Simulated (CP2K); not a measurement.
Consider 1,4-dioxane at its PBE geometry (Å).

```xyz
14

C     1.2656    0.5351   -0.0129
C     0.9395   -0.8545    0.5125
O    -0.1762   -1.4577   -0.1815
C    -1.0998   -0.4674   -0.6811
C    -1.1072    0.7876    0.1770
O     0.1721    1.4595    0.1727
H     2.1270    0.9513    0.5296
H     1.5309    0.4828   -1.0844
H     1.7990   -1.5251    0.3700
H     0.7222   -0.8036    1.5946
H    -0.8450   -0.2101   -1.7253
H    -2.0952   -0.9348   -0.6799
H    -1.8435    1.5092   -0.2046
H    -1.3895    0.5275    1.2133
```

Method: CP2K XAS_TDP, all-electron GAPW, PBEh(45%), aug-cc-pVDZ, TDA, no relativity.

Where do the O K-edge lines lie, and how strong are they?

Leading lines: O3 531.27 eV. The leading line of an atom is its first one with 35 % of the strongest within 2.5 eV of its lowest line over the strength cut. 

The first six lines of each atom computed with a strength over 0.0015:

```csv
atom,energy (eV),states,"strength, one atom"
"O3 (bonded to 2 C), 2 alike",531.27,1,0.0179
,532.12,1,0.0116
,532.21,1,0.0047
,532.58,1,0.0034
,532.64,1,0.0347
,533.87,1,0.0023
```

Lines are vertical, at one geometry, with no vibrational structure. Without a correction of the core level, line positions, and the gaps between valence and Rydberg lines, follow the share of exact exchange. At this level such K lines come out 3 to 6 eV under measured ones. These values hold no scalar relativity, about 0.4 eV for O 1s. Rydberg lines, and the discretised continuum above threshold, depend on the basis and the box.

Cost of the run (CP2K, core-level spectrum, PBEh(45%), all-electron, C4H8O2, 14 atoms, basis aug-cc-pVDZ): 52 s of wall time on 4 threads of Arm Neoverse V1, shared host.

[Banner, clock and machine lines of the logs are left out without a mark of their own.]

[Logs are printed without paths, hosts, clocks, repeated set-up lines and the standing remarks that a program may print on its own settings, such as how far it seeks lower states.]

[Hosts, paths, dates, database ids (printed as entryN), source tags and the programs' standing remarks are cut or masked in the printed files.]
